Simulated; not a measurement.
# The In2S2 bilayer (AB) under a gate

Aim: charge, voltage and capacitance of the In2S2 bilayer (AB) in a field-effect set-up.

Program: an electronic-structure code. Level of theory: plane-wave DFT, LDA, built-in PAW. Results are calculated unless marked as measured.

Report form: the programs' logs are mostly left out.

**1. The structure**

The cell holds 8 atoms: 4 S and 4 In. Cell: a = 3.900 Å, b = 3.900 Å, c = 57.025 Å, α = 90.0°, β = 90.0°, γ = 120.0°. Regions: layer 1: In2S2, 4 atoms (2 S and 2 In); layer 2: In2S2, 4 atoms (2 S and 2 In). Vacuum lies along c.

**2. Relaxing the slab**

The starting cell is a guess, so the in-plane lattice and the atoms are relaxed first, with the slab cut off from its images along the normal.

The input, input.yaml:

```yaml
crystal:
  lattice:
    - [3.9, 0.0, 0.0]
    - [-1.95, 3.3774990748, 0.0]
    - [0.0, 0.0, 57.0251121992]
  atoms:
    - { symbol: S, position: [0.3333333333, 0.6666666667, 0.3857949446] }
    - { symbol: In, position: [0.0, 0.0, 0.4048440618] }
    - { symbol: In, position: [0.0, 0.0, 0.454646682] }
    - { symbol: S, position: [0.3333333333, 0.6666666667, 0.4736957992] }
    - { symbol: S, position: [0.6666666667, 0.3333333333, 0.5263042008] }
    - { symbol: In, position: [0.3333333333, 0.6666666667, 0.545353318] }
    - { symbol: In, position: [0.3333333333, 0.6666666667, 0.5951559382] }
    - { symbol: S, position: [0.6666666667, 0.3333333333, 0.6142050554] }
  periodic: [true, true, false]
kpoints:
  mp_grid: { grid: [12, 12, 1] }
hamiltonian:
  xc: lda
scf:
  occupations: { method: fermi_dirac, width: 0.05 }
  convergence: { dr2_threshold: 1.0e-09 }
relax:
  f_tol: 0.004
  max_steps: 90
  cell: {}
output:
  write_potential: true
  write_density: true
  volumetric_format: npy
```

On the command line:

```bash
$ dft run input.yaml --threads 4 --pin off --max-ram 12288MiB --backend cpu --events-out ev --progress --plain --runs-dir out
```

The job ended after 2.6 min (4 threads of Arm Neoverse V2, shared host; peak memory 1.3 GiB; 10 min of CPU time).

Step by step:

| step | energy less that of the first step (eV) | largest force component (eV/Å) | volume (Å³) |
| --- | --- | --- | --- |
| 1 | 0.0000 | 0.6567 | 751.15 |
| 2 | 0.1626 | 1.7838 | 722.59 |
| 3 | -0.1231 | 0.1272 | 727.34 |
| 4 | -0.1353 | 0.0711 | 715.01 |
| 5 | -0.1367 | 0.0103 | 717.41 |
| 6 | -0.1367 | 0.0080 | 717.85 |
| 7 | -0.1368 | 0.0012 | 717.77 |
| 8* | -0.1354 | 0.0015 | 717.77 |

Relaxation steps marked * repeat the geometry before them on a plane-wave basis chosen anew for their cell, so energy and pressure can jump there. Relaxation step 2 was tried and not accepted.

The run keeps the 6 symmetry operations that it works with, so distortions that break them were not tested.

| cell as run | before | after | change |
| --- | --- | --- | --- |
| a (Å) | 3.900 | 3.812 | -2.2 % |
| b (Å) | 3.900 | 3.812 | -2.2 % |

The atoms that moved most (Å, along periodic axes as changes of fractional coordinates times the final cell, across vacuum about the mean position):

| atom | dx | dy | dz | length |
| --- | --- | --- | --- | --- |
| In2 | 0.000 | 0.000 | 0.110 | 0.110 |
| In7 | 0.000 | 0.000 | -0.110 | 0.110 |
| S5 | 0.000 | 0.000 | -0.106 | 0.106 |
| S4 | 0.000 | 0.000 | 0.106 | 0.106 |
| S1 | 0.000 | 0.000 | 0.019 | 0.019 |
| S8 | 0.000 | 0.000 | -0.019 | 0.019 |
| In6 | 0.000 | 0.000 | -0.014 | 0.014 |
| In3 | 0.000 | 0.000 | 0.014 | 0.014 |

The lattice constant a goes from 3.900 to 3.812 Å.

**3. Gated layer, added electrons 0, start network**

The slab is cut off from its images along the normal. A charged sheet stands for each gate, the layer takes the opposite charge, and a barrier ahead of the sheet keeps electrons from leaking to it. The uncharged case sets the zero; a dense mesh is needed because few carriers fill a small part of the zone.

The cell differs from the one that the last finished run ended in (c 57.025 → 55.987 Å).

The input, input.yaml:

```yaml
crystal:
  lattice:
    - [3.812355489, 0.0, 0.0]
    - [-1.9061777445, 3.3015967017, 0.0]
    - [0.0, 0.0, 55.9870125045]
  atoms:
    - { symbol: S, position: [0.3333333333, 0.6666666667, 0.3840176326] }
    - { symbol: In, position: [0.0, 0.0, 0.4050486128] }
    - { symbol: In, position: [0.0, 0.0, 0.4540474471] }
    - { symbol: S, position: [0.3333333333, 0.6666666667, 0.4751040205] }
    - { symbol: S, position: [0.6666666667, 0.3333333333, 0.5248947404] }
    - { symbol: In, position: [0.3333333333, 0.6666666667, 0.5459515624] }
    - { symbol: In, position: [0.3333333333, 0.6666666667, 0.5949525977] }
    - { symbol: S, position: [0.6666666667, 0.3333333333, 0.6159823674] }
  periodic: [true, true, false]
  symmetry: { detect: true }
kpoints:
  mp_grid: { grid: [30, 30, 1] }
  band_path:
    path: [[0, 0, 0], [0.5, 0, 0], [0.33333333, 0.33333333, 0], [0, 0, 0]]
    npoints: 16
hamiltonian:
  xc: lda
scf:
  occupations: { method: fermi_dirac, width: 0.05 }
  convergence: { dr2_threshold: 1.0e-10 }
output:
  forces: true
  eigenvalues: true
  dos: { projected: true, e_range: [-3, 3], de: 0.01 }
  write_potential: true
  write_density: true
  volumetric_format: npy
  elf: true
external_charges:
  - { charge: 0, barrier: 10, axis: 3, height: 38.987, sigma: 0.25 }
```

Elapsed: 2.8 min, on 4 threads; peak memory 2.4 GiB; 11 min of CPU time.

This step gave:

* gap along the path: 1.347 eV
* smallest direct gap along the path: 1.405 eV
* gap, the smaller of path and mesh: 1.347 eV
* potential beyond the upper barrier and gate, less the barrier, from the Fermi level: 5.450 eV

The electron's electrostatic potential energy less the Fermi level oscillates, so the rows of the table below give means over windows of 2 Å about each position, cut where the curve ends. Its maxima inside the range that stand out by 2 % of the span (Å: eV): 24.0: -2.50, 28.1: 0.772, 31.9: -2.50. Its minima: 22.2: -6.35, 25.8: -6.35, 30.2: -6.35, 33.7: -6.35.

Running mean over a fixed 2.5 Å (it still follows the layers) of the planar mean; beyond a gate it holds the 10 eV model barrier. Table of electron's electrostatic potential energy less the Fermi level by z; means over each step:

| z (Å) | electron's electrostatic potential energy less the Fermi level (eV) |
| --- | --- |
| 4 | 5.44 |
| 6 | 5.44 |
| 8 | 5.44 |
| 10 | 5.44 |
| 12 | 5.44 |
| 14 | 5.44 |
| 16 | 5.44 |
| 18 | 5.43 |
| 20 | 2.98 |
| 22 | -4.85 |
| 24 | -3.11 |
| 26 | -5.00 |
| 28 | -0.181 |
| 30 | -5.01 |
| 32 | -3.10 |
| 34 | -4.82 |
| 36 | 3.03 |
| 38 | 7.12 |
| 40 | 13.8 |
| 42 | 15.5 |
| 44 | 15.5 |
| 46 | 15.5 |
| 48 | 15.5 |
| 50 | 15.5 |
| 52 | 15.5 |

The density of states has structure finer than the step of the table below, so its rows give means over 0.2 eV, whole bins alone (the curve runs from -3 to 2.58 eV). Peaks (eV: height): -2.82: 10.6, -2.65: 12.7, -2.52: 16.9, -1.98: 11.6, -1.27: 11.4, 1.68: 7.98, 2.50: 9.68.

The density of states by energy, zero at the Fermi level of the run, which the smearing sets inside the gap; means over each step:

| energy (eV) | density of states (states/eV a cell) |
| --- | --- |
| -2.8 | 9.09 |
| -2.6 | 11.2 |
| -2.4 | 6.63 |
| -2.2 | 3.55 |
| -2.0 | 6.93 |
| -1.8 | 4.98 |
| -1.6 | 2.67 |
| -1.4 | 3.85 |
| -1.2 | 3.12 |
| -1.0 | 1.09 |
| -0.8 | 1.85 |
| -0.6 | 0 |
| -0.4 | 0 |
| -0.2 | 0 |
| 0.0 | 0 |
| 0.2 | 0 |
| 0.4 | 0 |
| 0.6 | 0.0548 |
| 0.8 | 0.133 |
| 1.0 | 0.184 |
| 1.2 | 1.53 |
| 1.4 | 2.75 |
| 1.6 | 5.68 |
| 1.8 | 6.26 |
| 2.0 | 6.88 |
| 2.2 | 6.12 |
| 2.4 | 5.75 |

Projected DOS per atom over height of the atomic layer and energy from the Fermi level. Layers: S In In S S In In S from below.

Values in states/eV, 22 rows by 8 columns, each cell a mean:
```
0.38 0.74 0.71 0.37 0.42 0.78 0.78 0.40
0.60 0.94 0.98 0.60 0.53 0.85 0.85 0.50
0.66 1.02 0.97 0.66 0.64 0.98 0.96 0.66
0.52 0.78 0.77 0.53 0.57 0.82 0.95 0.62
0.35 0.51 0.48 0.33 0.35 0.53 0.46 0.31
0.14 0.18 0.26 0.15 0.13 0.21 0.17 0.13
0.02 0.02 0.02 0.02 0.02 0.02 0.02 0.02
0.01 0.01 0.01 0.01 0.01 0.01 0.01 0.01
0.00 0.00 0.00 0.00 0.00 0.00 0.00 0.00
0.00 0.00 0.00 0.00 0.00 0.00 0.00 0.00
0.00 0.00 0.00 0.00 0.00 0.00 0.00 0.00
0.00 0.00 0.00 0.00 0.00 0.00 0.00 0.00
0.00 0.00 0.00 0.00 0.00 0.00 0.00 0.00
0.27 0.09 0.09 0.35 0.36 0.10 0.09 0.28
0.18 0.08 0.09 0.24 0.24 0.10 0.08 0.17
0.83 0.33 0.38 0.75 0.76 0.37 0.32 0.82
0.37 0.28 0.29 0.42 0.43 0.29 0.27 0.38
0.97 0.54 0.55 0.91 0.91 0.63 0.61 1.07
0.86 0.29 0.31 0.86 0.82 0.25 0.25 0.88
1.14 0.16 0.27 1.35 1.40 0.26 0.16 1.11
2.26 0.34 0.56 2.20 2.31 0.53 0.33 2.01
2.00 0.47 0.30 1.30 1.32 0.29 0.48 2.21
```
Columns: height of the atomic layer (Å) from 21.5 to 34.5 (not evenly spaced); rows upwards: energy from the Fermi level (eV) from -2.98 to 2.57.

Electronic bands along the path, in eV, zero at the Fermi level of the run, which the smearing sets inside the gap:

| point | band 35 | band 36 | band 37 | band 38 | band 39 | band 40 | band 41 | band 42 |
| --- | --- | --- | --- | --- | --- | --- | --- | --- |
| Γ | -1.70 | -1.70 | -1.61 | -0.82 | 0.58 | 1.20 | 2.11 | 2.17 |
| halfway | -2.33 | -2.20 | -1.28 | -1.01 | 1.87 | 1.99 | 2.08 | 2.29 |
| M | -2.78 | -2.64 | -2.05 | -1.92 | 1.10 | 1.26 | 1.64 | 1.82 |
| halfway | -2.77 | -2.57 | -1.97 | -1.94 | 1.57 | 1.63 | 2.13 | 2.31 |
| K | -2.66 | -2.56 | -2.11 | -1.97 | 1.49 | 1.55 | 2.54 | 2.54 |
| halfway | -2.72 | -2.54 | -1.25 | -1.12 | 2.22 | 2.34 | 2.46 | 2.51 |
| Γ | -1.70 | -1.70 | -1.61 | -0.82 | 0.58 | 1.20 | 2.11 | 2.17 |

Electrostatic potential energy in the ca plane at fractional y = 0.667, with atoms of S and In within 0.2 Å of it. With pseudopotentials it is smooth inside the atoms' cores, unlike the true potential.

Ten even steps from '0' (-41 eV) to '9' (0 eV), each cell a mean:
```
99999999999999999999988777899877788999999888
99999999999999999999987767898876788999999888
99999999999999999999988778899887788999999888
99999999999999999998888888999988888889999988
99999999999999999986336889999998853368999987
99999999999999999961001799999998600017999984
99999999999999999950100689999998501106999973
99999999999999999971002799999998710027999984
99999999999999999986446889999998864478999987
99999999999999999999888888899888888899999988
```
Columns run along c (16.0 Å, from fractional 0.25 to 0.54 of the cell; values clipped at the 3rd and 97th percentile), rows up along a (3.8 Å). Atoms in or near the plane, at fractional coordinates: S at (0.38, 0.33), S at (0.48, 0.33).

Valence density in the ca plane at fractional y = 0.667, with atoms of S and In within 0.2 Å of it. It is the smooth field of the valence electrons, not physical close to the nuclei.

Ten even steps from '0' (0.0 e/Å³) to '9' (1.1 e/Å³), each cell a mean:
```
00000000000000000000011221100112211000001122
00000000000000000000011222101122211000001232
00000000000000000000111221100112211100001122
00000000000000000012333211000011233310000112
00000000000000000025886310000001368752000013
00000000000000000159889410000002598894100016
00000000000000000269449520000002593595100018
00000000000000000149998410000002599984100015
00000000000000000025775310000001357742000012
00000000000000000001232211000011223210000112
```
Columns run along c (16.0 Å, from fractional 0.25 to 0.54 of the cell), rows up along a (3.8 Å). Atoms in or near the plane, at fractional coordinates: S at (0.38, 0.33), S at (0.48, 0.33).

ELF in the ca plane at fractional y = 0.667, with atoms of S and In within 0.2 Å of it. It is the smooth field of the valence electrons, not physical close to the nuclei.

Ten even steps from '0' (0.00) to '9' (0.92), each cell a mean:
```
00000000000000000012222222344322222210025777
00000000000000000000111222344322211000036777
00000000000000000112332222344322223320025676
00000000000000013567776322222222467774102454
00000000000000136899988642100124788998300122
00000000000000247999448752000025874599610112
00000000000000257998117852000026860289710012
00000000000000247999658752000025885699610112
00000000000000135789988632111124688997300222
00000000000000012466775322222222357763003554
```
Columns run along c (16.0 Å, from fractional 0.25 to 0.54 of the cell), rows up along a (3.8 Å). Atoms in or near the plane, at fractional coordinates: S at (0.38, 0.33), S at (0.48, 0.33).

The gap, the smaller of path and mesh, is 1.347 eV.

**4. Gated layer, added electrons 0.5×10¹³ per cm², start atoms**

input.yaml, as its differences from that of step 3:

```diff
@@ -16,7 +16,5 @@
   symmetry: { detect: true }
+total_charge: -0.006293
 kpoints:
   mp_grid: { grid: [30, 30, 1] }
-  band_path:
-    path: [[0, 0, 0], [0.5, 0, 0], [0.33333333, 0.33333333, 0], [0, 0, 0]]
-    npoints: 16
 hamiltonian:
@@ -29,3 +27,2 @@
   eigenvalues: true
-  dos: { projected: true, e_range: [-3, 3], de: 0.01 }
   write_potential: true
@@ -33,4 +30,4 @@
   volumetric_format: npy
-  elf: true
 external_charges:
   - { charge: 0, barrier: 10, axis: 3, height: 38.987, sigma: 0.25 }
+  - { charge: 0.006293, axis: 3, height: 40.487, sigma: 0.5 }
```

Wall time 2.7 min (4 threads); peak memory 2.3 GiB.

Numbers from this step:

```
energy at zero smearing                                                             : -25310.8495 eV
potential beyond the upper barrier and gate, less the barrier, from the Fermi level : 4.345 eV
```

Against the uncharged case this takes +1.11 V.

**5. Gated layer, added electrons -0.5×10¹³ per cm², start atoms**

input.yaml, as its differences from that of step 4:

```diff
@@ -16,3 +16,3 @@
   symmetry: { detect: true }
-total_charge: -0.006293
+total_charge: 0.006293
 kpoints:
@@ -32,2 +32,2 @@
   - { charge: 0, barrier: 10, axis: 3, height: 38.987, sigma: 0.25 }
-  - { charge: 0.006293, axis: 3, height: 40.487, sigma: 0.5 }
+  - { charge: -0.006293, axis: 3, height: 40.487, sigma: 0.5 }
```

It took 2.6 min on 4 threads; peak memory 2.3 GiB.

Against the uncharged case this takes -1.08 V.

**6. Gated layer, added electrons 2×10¹³ per cm², start atoms**

input.yaml, as its differences from that of step 5:

```diff
@@ -16,3 +16,3 @@
   symmetry: { detect: true }
-total_charge: 0.006293
+total_charge: -0.025174
 kpoints:
@@ -32,2 +32,2 @@
   - { charge: 0, barrier: 10, axis: 3, height: 38.987, sigma: 0.25 }
-  - { charge: -0.006293, axis: 3, height: 40.487, sigma: 0.5 }
+  - { charge: 0.025174, axis: 3, height: 40.487, sigma: 0.5 }
```

The job ended after 2.7 min (4 threads; peak memory 2.3 GiB).

Against the uncharged case this takes +2.70 V.

**7. Gated layer, added electrons -2×10¹³ per cm², start atoms**

input.yaml, as its differences from that of step 6:

```diff
@@ -16,3 +16,3 @@
   symmetry: { detect: true }
-total_charge: -0.025174
+total_charge: 0.025174
 kpoints:
@@ -32,2 +32,2 @@
   - { charge: 0, barrier: 10, axis: 3, height: 38.987, sigma: 0.25 }
-  - { charge: 0.025174, axis: 3, height: 40.487, sigma: 0.5 }
+  - { charge: -0.025174, axis: 3, height: 40.487, sigma: 0.5 }
```

It took 2.5 min on 4 threads; peak memory 2.3 GiB.

Against the uncharged case this takes -2.58 V.

**8. Gated layer, added electrons 6×10¹³ per cm²**

input.yaml, as its differences from that of step 7:

```diff
@@ -16,5 +16,8 @@
   symmetry: { detect: true }
-total_charge: 0.025174
+total_charge: -0.075521
 kpoints:
   mp_grid: { grid: [30, 30, 1] }
+  band_path:
+    path: [[0, 0, 0], [0.5, 0, 0], [0.33333333, 0.33333333, 0], [0, 0, 0]]
+    npoints: 16
 hamiltonian:
@@ -27,2 +30,3 @@
   eigenvalues: true
+  dos: { projected: true, e_range: [-3, 3], de: 0.01 }
   write_potential: true
@@ -30,4 +34,5 @@
   volumetric_format: npy
+  elf: true
 external_charges:
   - { charge: 0, barrier: 10, axis: 3, height: 38.987, sigma: 0.25 }
-  - { charge: -0.025174, axis: 3, height: 40.487, sigma: 0.5 }
+  - { charge: 0.075521, axis: 3, height: 40.487, sigma: 0.5 }
```

Wall time 3 min (4 threads); peak memory 2.4 GiB.

Against the uncharged case this takes +6.53 V.

**9. Gated layer, added electrons -6×10¹³ per cm²**

input.yaml, as its differences from that of step 8:

```diff
@@ -16,3 +16,3 @@
   symmetry: { detect: true }
-total_charge: -0.075521
+total_charge: 0.075521
 kpoints:
@@ -37,2 +37,2 @@
   - { charge: 0, barrier: 10, axis: 3, height: 38.987, sigma: 0.25 }
-  - { charge: 0.075521, axis: 3, height: 40.487, sigma: 0.5 }
+  - { charge: -0.075521, axis: 3, height: 40.487, sigma: 0.5 }
```

The job ended after 3 min (4 threads; peak memory 2.4 GiB; 12 min of CPU time).

(Part 1 of 2 ends here.)

[Logs are printed without paths, hosts, clocks, repeated set-up lines and the standing remarks that a program may print on its own settings, such as how far it seeks lower states.]

[Hosts, paths, dates, database ids (printed as entryN), source tags and the programs' standing remarks are cut or masked in the printed files.]

[Maps of the electrostatic potential energy from the program leave out the sawtooth potential of an applied field or a dipole correction, so their vacuum need not be flat; planar profiles and work functions include it.]
